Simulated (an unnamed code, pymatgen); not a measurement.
# An unknown phase: cell and symmetry from its lines

Radiation: Cu Kα1 X-rays, λ = 1.54056 Å. One phase. Its formula is IBrKLi. Its calculated density is 3.28 g/cm³.

Simulated with pymatgen: kinematic powder X-ray diffraction, neutral independent atoms without anomalous dispersion, Lorentz-polarisation factor of an unpolarised beam without monochromator; no thermal factor. Listed are lines of intensity 0.1 or more between 0° and 75°.

```tsv
2θ (°)	d (Å)	I
13.339	6.6325	3.0
20.190	4.3945	10.0
24.276	3.6633	100.0
26.862	3.3162	48.8
28.705	3.1074	81.9
31.775	2.8138	1.6
33.835	2.6471	5.4
39.718	2.2675	66.3
40.781	2.2108	0.2
41.044	2.1972	30.1
43.346	2.0858	0.7
45.912	1.9750	18.2
46.151	1.9653	2.2
48.258	1.8843	31.5
49.737	1.8317	33.9
50.631	1.8014	0.5
54.208	1.6907	2.7
55.362	1.6581	6.1
59.242	1.5585	0.3
59.442	1.5537	9.8
59.540	1.5514	1.0
61.221	1.5127	0.3
63.258	1.4688	14.1
63.451	1.4648	0.4
63.546	1.4629	15.9
65.167	1.4304	6.5
66.390	1.4069	13.9
67.325	1.3897	13.3
68.990	1.3601	0.4
70.181	1.3399	0.6
71.180	1.3235	11.3
73.883	1.2817	20.3
74.596	1.2712	0.2
74.683	1.2699	4.4
74.862	1.2673	1.0
```

Q: What are the crystal system, the lattice parameters and the possible space groups?

A cell with tetragonal axes accounts for every line: 1/d² = (h² + k²)/a² + l²/c². Least squares over the listed lines gives 1/a² = 0.051783 and 1/c² = 0.022733 Å⁻².

| 2θ (°) | 1/d² obs | hkl | 1/d² calc |
| --- | --- | --- | --- |
| 13.339 | 0.02273 | 001 | 0.02273 |
| 20.190 | 0.05178 | 100 | 0.05178 |
| 24.276 | 0.07452 | 101 | 0.07452 |
| 26.862 | 0.09093 | 002 | 0.09093 |
| 28.705 | 0.10356 | 110 | 0.10357 |
| 31.775 | 0.12630 | 111 | 0.12630 |
| 33.835 | 0.14272 | 102 | 0.14271 |
| 39.718 | 0.19450 | 112 | 0.19450 |
| 40.781 | 0.20460 | 003 | 0.20459 |
| 41.044 | 0.20713 | 200 | 0.20713 |
| 43.346 | 0.22987 | 201 | 0.22987 |
| 45.912 | 0.25638 | 103 | 0.25638 |
| 46.151 | 0.25891 | 210 | 0.25892 |
| 48.258 | 0.28165 | 211 | 0.28165 |

(The table shows the first 14 lines; the rest index alike.) Cell: a = 4.3945 Å, c = 6.6325 Å; volume 128.1 Å³.

In the true structure no condition holds for general hkl: the lattice is primitive. The space group sets no further condition on zones or rows. Absences alone leave P4, P-4, P4/m, P422, P4mm, P-42m, P-4m2 and P4/mmm; intensities must choose among them.

Z = ρV/(1.6605 M) = 3.28 × 128.1/(1.6605 × 252.85) = 1.00, so Z = 1.

The pattern was computed from this structure, IBrKLi, P4/mmm (no. 123):

| site | atom | x | y | z | occupancy |
| --- | --- | --- | --- | --- | --- |
| 1c | I | 1/2 | 1/2 | 0 | 1 |
| 1b | Br | 0 | 0 | 1/2 | 1 |
| 1d | K/Li | 1/2 | 1/2 | 1/2 | 0.7/0.3 |
| 1a | Li/K | 0 | 0 | 0 | 0.7/0.3 |

The structure is made up (other elements in a known structure type) and was relaxed with DFT (PBEsol) in that symmetry; it need not be stable. For this simulation it was changed by hand, without relaxation: 0.3 of the Li on site 4 is exchanged with K of site 3.

Measured cost of the runs behind these results (KLiIBr), all on 4 threads of Arm Neoverse V1, shared host:

| program | run | level | atoms | k-mesh | cutoff | wall time |
| --- | --- | --- | --- | --- | --- | --- |
| pymatgen | X-ray powder pattern | – | – | – | – | 1.7 s |
| unnamed code | cell relaxation | PBEsol | 4 | 6×6×4 | 420 eV | 6.3 s |

[Logs are printed without paths, hosts, clocks, repeated set-up lines and the standing remarks that a program may print on its own settings, such as how far it seeks lower states.]

[A formula made up here can match a known compound.]
